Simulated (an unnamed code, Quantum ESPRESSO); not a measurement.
# STM maps of 1T-NbSSe, 1 layer, part 4 of 4

Aim: filled- and empty-state images of 1T-NbSSe, 1 layer in the Tersoff-Hamann picture.

Quantum ESPRESSO 7.5; plane-wave DFT, PBEsol, GBRV ultrasoft pseudopotentials; geometry and cross-check by the unnamed code with PAW datasets.

So far. Step 2 (Relaxation with the unnamed code): The relaxation lowers the energy by 55 meV an atom. Step 4 (Potential by pp.x): The vacuum slopes by 30 meV/Å, alike on both sides: the field of the images of an uncorrected polar slab, so these levels are no clean work functions.

### Step 9. States from 0 to 2.2 eV

File ildos3.in:

```
&inputpp
  prefix = 'nscf'
  outdir = './out'
  filplot = 'ildos3.dat'
  plot_num = 10
  emin = -0.4383
  emax = 1.7617
/
```

Run with:

```
$ OMP_NUM_THREADS=1 mpirun -n 4 pp.x -in ildos3.in > ildos3.out
```

Read from the output:

* corrugation, 0 to 2.2 eV, current set at 2.5 Å: 0.5516 Å
* decay constant κ of the states from 0 to 2.2 eV (the density falls as exp(−2κz)): 1.082 Å⁻¹

Window 0 to 2.2 eV. Table of planar mean of the window's density by height over the top atom:

```
height over the top atom (Å)  planar mean of the window's density (e/Å³)
                        1.50                                     0.00597
                        1.70                                     0.00390
                        1.90                                     0.00254
                        2.10                                     0.00166
                        2.30                                     0.00108
                        2.50                                      7.0e-4
                        2.70                                      4.5e-4
                        2.90                                      2.9e-4
                        3.10                                      1.9e-4
                        3.30                                      1.3e-4
                        3.50                                      8.6e-5
                        3.70                                      5.5e-5
                        3.90                                      3.2e-5
                        4.10                                      1.7e-5
                        4.30                                      1.1e-5
                        4.50                                      1.1e-5
                        4.70                                      1.1e-5
                        4.90                                      8.2e-6
```

Tip height over the top atom over a1 and a2. Window 0 to 2.2 eV about the Fermi level; constant current, set by the mean density at 2.5 Å.

Values in Å, 12 rows by 16 columns, each cell a mean:
```
2.26 2.37 2.38 2.47 2.53 2.55 2.59 2.59 2.60 2.58 2.53 2.50 2.42 2.38 2.35 2.25
2.35 2.38 2.48 2.52 2.58 2.62 2.64 2.65 2.63 2.58 2.55 2.49 2.40 2.37 2.34 2.30
2.43 2.51 2.54 2.61 2.65 2.69 2.67 2.67 2.63 2.61 2.54 2.50 2.42 2.37 2.36 2.36
2.49 2.56 2.60 2.66 2.69 2.69 2.71 2.67 2.64 2.58 2.53 2.48 2.39 2.37 2.37 2.43
2.53 2.61 2.65 2.66 2.69 2.70 2.68 2.64 2.62 2.55 2.48 2.45 2.42 2.39 2.43 2.46
2.57 2.59 2.64 2.67 2.67 2.67 2.62 2.60 2.56 2.50 2.43 2.40 2.43 2.40 2.44 2.48
2.55 2.61 2.59 2.61 2.60 2.60 2.58 2.52 2.50 2.47 2.39 2.35 2.36 2.42 2.49 2.49
2.51 2.54 2.55 2.54 2.54 2.52 2.48 2.43 2.43 2.39 2.40 2.39 2.40 2.41 2.42 2.47
2.46 2.46 2.46 2.47 2.45 2.44 2.44 2.42 2.38 2.37 2.41 2.36 2.39 2.40 2.43 2.45
2.39 2.38 2.38 2.38 2.36 2.37 2.38 2.41 2.40 2.41 2.40 2.38 2.42 2.37 2.38 2.36
2.31 2.32 2.33 2.37 2.36 2.39 2.44 2.43 2.48 2.49 2.43 2.45 2.40 2.37 2.36 2.33
2.26 2.26 2.32 2.37 2.39 2.47 2.48 2.50 2.52 2.50 2.48 2.46 2.39 2.36 2.32 2.25
```
Columns: a1 from 0 to 0.967; rows upwards: a2 from 0 to 0.967.

### Step 10. The same in the unnamed code

A second code with its own PAW datasets, on the same atoms.

Level of this step: plane-wave DFT, PBE, unnamed-code PAW (unnamed code).

File input.yaml:

```yaml
crystal:
  lattice:
    - [3.405, 0.0, 0.0]
    - [-1.7025, 2.9488164999, 0.0]
    - [0.0, 0.0, 19.4627737684]
  atoms:
    - { symbol: Se, position: [0.6666666667, 0.3333333333, 0.4171742103] }
    - { symbol: Nb, position: [0.0, 0.0, 0.5055653056], spin: 1.0 }
    - { symbol: S, position: [0.3333333333, 0.6666666667, 0.5830939871] }
magnetization:
  spin_polarized: true
kpoints:
  mp_grid: { grid: [24, 24, 1] }
hamiltonian:
  xc: pbe
scf:
  occupations: { method: fermi_dirac, width: 0.05 }
  convergence: { dr2_threshold: 1.0e-08 }
output:
  band_densities:
    - { e_range: [-1.0, 0.0] }
    - { e_range: [0.0, 1.0] }
    - { e_range: [-0.3, 0.0] }
    - { e_range: [0.0, 2.2] }
  write_potential: true
  write_density: true
  volumetric_format: npy
```

Run with:

```
$ dft run input.yaml --threads 4 --pin off --max-ram 8192MiB --backend cpu --events-out ev --progress --plain --runs-dir out
```

Numbers of over 12 decimals in the logs are rounded to 6 here.

What it wrote:

```text
[...]
Crystal: 3 atoms, lattice volume = 195.420 Å³
Basis set: ecut = 420 eV, 3821 PW (Γ)
Bands: 22, of which v1, the nominal top of the filled ones, is band 18 counted from 1 (17 counted from 0)
Symmetry: 6 space group operations
[...]
k-points: 61 of 576 (time reversal used)
[...]
Starting moments: Σ|m| = 1 μB on 1 of 3 sites
[...]
SCF iter   1: F=—  HF=-10926.848530 eV  |F-HF|=—  |Δ(HF+E_count)|=         —  Δρ=2.33e-2 (↑2.33e-2 ↓1.43e-2)  dr2=3.97e0  dr2_m=1.06e-1  M=0.179 μB ∫|m|=0.251 μB  β_m=0.30  ethr=3.10e-3  ⟨swp⟩=9.6  Hψ=15255  notcnv=0
[...]
SCF iter  12: F=-10926.199990 eV  HF=-10926.199990 eV  |F-HF|=2.55e-11  |Δ(HF+E_count)|=  9.82e-11  Δρ=7.67e-8 (↑6.53e-8 ↓7.67e-8)  dr2=3.78e-11  dr2_m=4.98e-12  M=0.000 μB ∫|m|=0.000 μB  ethr=1.00e-12  ⟨swp⟩=2.1  Hψ=10994  notcnv=0
SCF 1 converged in 12 iterations: F = -10926.199990 eV  dr2 = 3.78e-11
[...]
WARN: The output density's exchange-correlation potential varies sharply where the density is thin. Do not read a vacuum level from v_tot or v_xc, or from such a field of the output density. On a cell that repeats whose density bears no net charge and no dipole along the vacuum's axis use v_es (v_loc + v_h of the components); under efield.dipole_correction with no amplitude use v_es + v_field, which holds any externa [...]
NSCF: frozen V_eff on 41 k-points
SCF converged after 12 iterations
Magnetization: 0.0000 μB (17.5000 up, 17.5000 down)
Absolute magnetization: 0.0000 μB (∫|ρ↑−ρ↓|, with the PAW one-centre terms)
[...]
Per-site moments (μB) at R_I (Å): [(6.408235944668386e-7, 1.077583), (-1.5731244599474038e-7, 1.022262), (7.47519485892778e-7, 1.022262)]
Free energy (F): -10926.199990 eV
[...]
Internal energy: -10926.183306 eV  (E = F + TS)
E sigma→0 (E₀):  -10926.191648 eV
Entropy (-TS):   -0.016684 eV (-5.561 meV/atom)
Fermi energy:    -0.094630 eV
[...]
--- Band table (eV; the first three rows and the last of 122) ---
  k-point 0 ↑: bands = [... 14 lower, -2.4764, -0.1040, -0.1040, -0.0276, -0.0276, 0.1355, 3.6452, 3.6452]
  k-point 1 ↑: bands = [... 14 lower, -2.3749, -0.5043, -0.3883, 0.0490, 0.2578, 0.3389, 3.5272, 3.6307]
  k-point 2 ↑: bands = [... 14 lower, -2.1808, -1.0508, -0.6905, 0.0117, 0.5620, 0.5906, 3.2630, 3.5954]
  k-point 60 ↓: bands = [... 14 lower, -3.3382, -3.2575, -3.1555, 1.2155, 1.2223, 1.2977, 3.6606, 3.8051]
--- Band densities, each state counted as filled ---
  window                                       electrons  max residual (eV)  cut levels
  e_range: [-1, 0]                   0.565972 + 0.565972             2.1e-6           0
  e_range: [0, 1]                    0.848958 + 0.848958             4.9e-4           0
  e_range: [-0.3, 0]                 0.222222 + 0.222222             1.6e-6           0
  e_range: [0, 2.2]                  2.177083 + 2.177083             4.8e-4           0
```

It took 21 s on 4 threads; peak memory 0.89 GiB; 81 s of CPU time.

Numbers from this step:

| Quantity | Value |
| --- | --- |
| free energy | -10926.2000 eV |
| energy at zero smearing | -10926.1916 eV |
| smearing term TS | 0.01668 eV |
| Fermi energy | -0.09463 eV |
| corrugation, -1 to 0 eV, current set at 2.5 Å | 1.048 Å |
| corrugation, -1 to 0 eV, current set at 3.5 Å | 0.4573 Å |
| decay constant κ of the states from -1 to 0 eV (the density falls as exp(−2κz)) | 1.347 Å⁻¹ |
| apparent barrier height (κ/0.512)², -1 to 0 eV | 6.917 eV |
| corrugation, 0 to 1 eV, current set at 2.5 Å | 0.5673 Å |
| corrugation, 0 to 1 eV, current set at 3.5 Å | 0.1833 Å |
| decay constant κ of the states from 0 to 1 eV (the density falls as exp(−2κz)) | 1.146 Å⁻¹ |
| apparent barrier height (κ/0.512)², 0 to 1 eV | 5.004 eV |
| corrugation, -0.3 to 0 eV, current set at 2.5 Å | 1.068 Å |
| corrugation, -0.3 to 0 eV, current set at 3.5 Å | 0.3597 Å |

Tip height over the top atom over a1 and a2. Window -1 to 0 eV about the Fermi level; constant current, set by the mean density at 2.5 Å.

Ten even steps from '_' (1.72 Å) to '@' (2.77 Å):
```
__..::==++****####%%%%%%%%%%%%####****++==::..__
..::==++****##%%%%%%%%%%%%%%%%%%##****++==::....
::==++**####%%%%%%@@@@@@@@%%%%%%####**++==::::::
==++**####%%%%@@@@@@@@@@@@@@%%%%####**++==--::--
++****##%%%%@@@@@@@@@@@@@@@@%%%%##****++==----==
****##%%%%@@@@@@@@@@@@@@@@@@%%%%##****++======++
**##%%%%@@@@@@@@@@@@@@@@@@@@%%%%##**++++====++++
####%%%%@@@@@@@@@@@@@@@@@@%%%%####**++++++++++**
##%%%%@@@@@@@@@@@@@@@@@@@@%%%%####**++++++++**##
##%%%%@@@@@@@@@@@@@@@@@@%%%%####****++++++****##
%%%%%%@@@@@@@@@@@@@@@@%%%%%%####****++++****####
%%%%%%@@@@@@@@@@@@@@%%%%%%####****++++++****####
%%%%%%%%@@@@@@@@%%%%%%%%####******++++******####
##%%%%%%%%%%%%%%%%%%######******++++++******####
####%%%%%%%%%%%%########******++++++++******####
####################********++++++++++********##
******####**************++++++++++++++++********
**************++++++++++++++++++++++++++++++++++
++++++++++++++++++++++++++********++++++++++++++
================++++++**************++++++======
::::::::----====++++****************++++====----
......::::--==++++****##########****++++==--::::
____..::--==++++**################**++++==--::..
____..::==++****######%%%%%%######****++==::..__
```
Columns: a1 from 0 to 0.958; rows upwards: a2 from 0 to 0.958.

Tip height over the top atom over a1 and a2. Window -1 to 0 eV about the Fermi level; constant current, set by the mean density at 3.5 Å.

Ten even steps from '0' (3.20 Å) to '9' (3.66 Å):
```
001234567778877765432100
012345677888887765432100
123456788888888765432111
234567889999988765432222
445678899999988765443223
456788999999988765443334
567889999999988765544445
677899999999987765544455
778899999999887765555556
778899999998877665555566
788899999988877665555667
788899999888776655555667
778888888877766655556667
777888887777666555556667
777777777766665555556666
666666666666555555555666
555555555555555555555555
444444455555555555555555
433334444555555555555444
222223344555566655554433
111122344556666665544322
000122345566666665543221
000123455667777665543210
000124456777777765442100
```
Columns: a1 from 0 to 0.958; rows upwards: a2 from 0 to 0.958.

### Step 11. SCF with pw.x, with diagonalization = cg

A sensitivity test on the input.

Level of this step: plane-wave DFT, PBEsol, GBRV ultrasoft pseudopotentials (Quantum ESPRESSO 7.5).

File scf.w0.in:

```
&control
  prefix = 'scf.w0'
  outdir = './out'
  pseudo_dir = './pseudo'
  calculation = 'scf'
  tprnfor = .true.
/
&system
  ibrav = 0
  nat = 3
  ntyp = 3
  ecutwfc = 40
  ecutrho = 200
  occupations = 'smearing'
  smearing = 'gaussian'
  degauss = 0.01
  nspin = 2
  starting_magnetization(2) = 0.17
/
&electrons
  conv_thr = 1e-07
  mixing_beta = 0.4
  electron_maxstep = 120
  mixing_mode = 'local-TF'
  diagonalization = 'cg'
/
ATOMIC_SPECIES
  Se  78.9710  se_pbesol_v1.uspp.F.UPF
  Nb  92.9064  nb_pbesol_v1.uspp.F.UPF
  S   32.0600  s_pbesol_v1.4.uspp.F.UPF
CELL_PARAMETERS angstrom
  3.40500000000807 0.00000000000000 0.00000000000000
  -1.70250000000404 2.94881649989301 0.00000000000000
  0.00000000000000 0.00000000000000 19.46277376840000
ATOMIC_POSITIONS crystal
  Se  0.666666666667 0.333333333333 0.417174210337
  Nb  -0.000000000000 -0.000000000000 0.505565305585
  S   0.333333333333 0.666666666667 0.583093987078
K_POINTS automatic
  12 12 1 0 0 0
```

Run with:

```
$ OMP_NUM_THREADS=1 mpirun -n 4 pw.x -nk 4 -in scf.w0.in > scf.w0.out
```

What it wrote:

```text
[banner, memory and clock lines left out]
Program PWSCF v.7.5 starts
[citation notice left out]

[...]
Message from routine setup:
[...]
bravais-lattice index     =            0
     lattice parameter (alat)  =       6.4345  a.u.
     unit-cell volume          =    1318.7613 (a.u.)^3
     number of atoms/cell      =            3
     number of atomic types    =            3
     number of electrons       =        25.00
     number of Kohn-Sham states=           17
     kinetic-energy cutoff     =      40.0000  Ry
     charge density cutoff     =     200.0000  Ry
     scf convergence threshold =      1.0E-07
     mixing beta               =       0.4000
     number of iterations used =            8  local-TF  mixing
     Exchange-correlation= SLA  PW   PSX  PSC
                           (   1   4  10   8   0   0   0)

[...]
PseudoPot. # 1 for Se read from file:
     ./pseudo/se_pbesol_v1.uspp.F.UPF
     Pseudo is Ultrasoft + core correction, Zval =  6.0
     Generated by new atomic code, or converted to UPF format
     Using radial grid of  877 points,  6 beta functions with:
                l(1) =   0
                l(2) =   0
                l(3) =   1
                l(4) =   1
                l(5) =   2
                l(6) =   2
     Q(r) pseudized with  8 coefficients,  rinner =    1.300   1.300   1.300
                                                       1.300   1.300

     PseudoPot. # 2 for Nb read from file:
     ./pseudo/nb_pbesol_v1.uspp.F.UPF
     Pseudo is Ultrasoft + core correction, Zval = 13.0
     Generated by new atomic code, or converted to UPF format
     Using radial grid of  887 points,  6 beta functions with:
                l(1) =   0
                l(2) =   0
                l(3) =   1
                l(4) =   1
                l(5) =   2
                l(6) =   2
     Q(r) pseudized with  6 coefficients,  rinner =    1.000   1.000   1.000
                                                       1.000   1.000

     PseudoPot. # 3 for S  read from file:
     ./pseudo/s_pbesol_v1.4.uspp.F.UPF
     Pseudo is Ultrasoft + core correction, Zval =  6.0
     Generated by new atomic code, or converted to UPF format
     Using radial grid of  907 points,  6 beta functions with:
                l(1) =   0
                l(2) =   0
                l(3) =   1
                l(4) =   1
                l(5) =   2
                l(6) =   2
     Q(r) pseudized with  8 coefficients,  rinner =    1.300   1.300   1.300
                                                       1.300   1.300

     atomic species   valence    mass     pseudopotential
     Se                6.00    78.97100     Se( 1.00)
     Nb               13.00    92.90640     Nb( 1.00)
     S                 6.00    32.06000     S ( 1.00)

     Starting magnetic structure
     atomic species   magnetization
     Se              0.000
     Nb              0.170
     S               0.000

      6 Sym. Ops. (no inversion) found

[...]
number of k points=    19  Gaussian smearing, width (Ry)=  0.0100
[...]
Dense  grid:    63075 G-vectors     FFT dimensions: (  30,  30, 180)

     Smooth grid:    44951 G-vectors     FFT dimensions: (  25,  25, 150)

     Generating pointlists ...
     new r_m :   0.3165 (alat units)  2.0363 (a.u.) for type    1
     new r_m :   0.3002 (alat units)  1.9318 (a.u.) for type    2
     new r_m :   0.3002 (alat units)  1.9318 (a.u.) for type    3

     Initial potential from superposition of free atoms

     starting charge      24.9974, renormalised to      25.0000

     negative rho (up, down):  1.431E-03 9.840E-04
     Starting wfcs are   21 randomized atomic wfcs

     Self-consistent Calculation

     iteration #  1     ecut=    40.00 Ry     beta= 0.40
     CG style diagonalization
     ethr =  1.00E-02,  avg # of iterations =  2.7

     negative rho (up, down):  9.686E-04 7.018E-04

     total energy              =    -185.43712248 Ry
     estimated scf accuracy    <       0.48112726 Ry

     total magnetization       =     0.53 Bohr mag/cell
     absolute magnetization    =     0.70 Bohr mag/cell

     iteration #  2     ecut=    40.00 Ry     beta= 0.40
[...]
negative rho (up, down):  5.026E-04 3.931E-04

[...]
total energy              =    -185.41371893 Ry
     estimated scf accuracy    <       0.16160550 Ry

     total magnetization       =     0.43 Bohr mag/cell
     absolute magnetization    =     0.62 Bohr mag/cell

     iteration #  3     ecut=    40.00 Ry     beta= 0.40
[...]
negative rho (up, down):  3.569E-04 2.945E-04

[...]
total energy              =    -185.44190478 Ry
     estimated scf accuracy    <       0.03089974 Ry

     total magnetization       =     0.26 Bohr mag/cell
     absolute magnetization    =     0.41 Bohr mag/cell

     iteration #  4     ecut=    40.00 Ry     beta= 0.40
[...]
negative rho (up, down):  1.523E-04 1.538E-04

[...]
total energy              =    -185.44462094 Ry
     estimated scf accuracy    <       0.02681477 Ry

     total magnetization       =     0.24 Bohr mag/cell
     absolute magnetization    =     0.36 Bohr mag/cell

     iteration #  5     ecut=    40.00 Ry     beta= 0.40
[...]
negative rho (up, down):  1.422E-04 1.410E-04

[...]
total energy              =    -185.44754556 Ry
     estimated scf accuracy    <       0.00266487 Ry

     total magnetization       =     0.09 Bohr mag/cell
     absolute magnetization    =     0.14 Bohr mag/cell

     iteration #  6     ecut=    40.00 Ry     beta= 0.40
[...]
negative rho (up, down):  1.227E-04 1.214E-04

[...]
total energy              =    -185.44841097 Ry
     estimated scf accuracy    <       0.00286444 Ry

     total magnetization       =     0.07 Bohr mag/cell
     absolute magnetization    =     0.12 Bohr mag/cell

[...]
iteration # 15     ecut=    40.00 Ry     beta= 0.40
[...]
negative rho (up, down):  1.314E-03 1.314E-03

[...]
total energy              =    -185.44855225 Ry
     estimated scf accuracy    <       0.00000093 Ry

     total magnetization       =    -0.00 Bohr mag/cell
     absolute magnetization    =     0.00 Bohr mag/cell

     iteration # 16     ecut=    40.00 Ry     beta= 0.40
[...]
negative rho (up, down):  1.299E-03 1.299E-03

[...]
total energy              =    -185.44855224 Ry
     estimated scf accuracy    <       0.00000139 Ry

     total magnetization       =    -0.00 Bohr mag/cell
     absolute magnetization    =     0.00 Bohr mag/cell

     iteration # 17     ecut=    40.00 Ry     beta= 0.40
[...]
negative rho (up, down):  1.301E-03 1.300E-03

[...]
total energy              =    -185.44855252 Ry
     estimated scf accuracy    <       0.00000015 Ry

     total magnetization       =     0.00 Bohr mag/cell
     absolute magnetization    =     0.00 Bohr mag/cell

     iteration # 18     ecut=    40.00 Ry     beta= 0.40
[...]
negative rho (up, down):  1.302E-03 1.302E-03

     Magnetic moment per site  (integrated on atomic sphere of radius R)
     atom   1 (R=0.316)  charge=  4.0490  magn= -0.0001
     atom   2 (R=0.300)  charge=  9.7606  magn=  0.0005
     atom   3 (R=0.300)  charge=  4.3093  magn= -0.0000

[...]
End of self-consistent calculation

 ------ SPIN UP ------------

          k = 0.0000 0.0000 0.0000 (  5703 PWs)   bands (ev):

   -55.9724 -32.0497 -31.9699 -31.9699 -14.5593 -13.4793  -5.9132  -3.6594
    -3.6594  -2.8095  -0.4290  -0.4290  -0.3642  -0.3642  -0.2040   3.3269
     3.3269

          k = 0.0000 0.0962 0.0000 (  5667 PWs)   bands (ev):

   -55.9706 -32.0453 -31.9909 -31.9746 -14.4711 -13.4557  -5.7940  -4.0269
    -3.6164  -2.5104  -1.3877  -1.0240  -0.3293   0.2332   0.2582   2.9326
     3.2763

[...]
the Fermi energy is    -0.4173 ev

!    total energy              =    -185.44855260 Ry
     estimated scf accuracy    <       0.00000007 Ry
     smearing contrib. (-TS)   =      -0.00136208 Ry
     internal energy E=F+TS    =    -185.44719052 Ry

     The total energy is F=E-TS. E is the sum of the following terms:
     one-electron contribution =    -844.10560948 Ry
     hartree contribution      =     422.72935703 Ry
     xc contribution           =     -56.03217221 Ry
     ewald contribution        =     291.96123413 Ry

     total magnetization       =     0.00 Bohr mag/cell
     absolute magnetization    =     0.00 Bohr mag/cell

     convergence has been achieved in  18 iterations

     negative rho (up, down):  1.302E-03 1.302E-03

     Forces acting on atoms (cartesian axes, Ry/au):

     atom    1 type  1   force =     0.00000000    0.00000000    0.01347301
     atom    2 type  2   force =     0.00000000   -0.00000000   -0.00044560
     atom    3 type  3   force =     0.00000000    0.00000000   -0.01302741

     Total force =     0.018747     Total SCF correction =     0.000642

[...]
```

Beside the run it was changed from:

```
        quantity   this run  unchanged run  difference
free energy (eV)  -2523.156      -2523.156     -1.4e-7
  SCF iterations         18             15
```

The free energy moves by -4.5e-05 meV an atom.

### Step 12. Summary of results

| Item | Value |
| --- | --- |
| corrugation, -1 to 0 eV, current set at 2.5 Å | 1.05 Å |
| corrugation, 0 to 1 eV, current set at 2.5 Å | 0.55 Å |
| corrugation, -0.3 to 0 eV, current set at 2.5 Å | 1.02 Å |
| corrugation, 0 to 2.2 eV, current set at 2.5 Å | 0.55 Å |

In words: The largest range of heights, 1.05 Å, belongs to the window -1 to 0 eV. For filled states (-1 to 0 eV) the brightest point lies 0.2 Å, in the plane, from a top S atom, and the map's contrast (largest over least) is 76. For empty states (0 to 1 eV) the brightest point lies 0.2 Å, in the plane, from a top S atom, and the map's contrast (largest over least) is 4.6. Corrugations from the two codes differ by at most 0.08 Å. The unnamed code ran under PBE. The images are Tersoff-Hamann maps for an s-wave tip at heights below those of a real microscope, with no tip-induced band bending.

[Logs are printed without paths, hosts, clocks, repeated set-up lines and the standing remarks that a program may print on its own settings, such as how far it seeks lower states.]

[Hosts, paths, dates, database ids (printed as entryN), source tags and the programs' standing remarks are cut or masked in the printed files.]

[Maps of the electrostatic potential energy from the unnamed code leave out the sawtooth potential of an applied field or a dipole correction, so their vacuum need not be flat; planar profiles and work functions include it.]
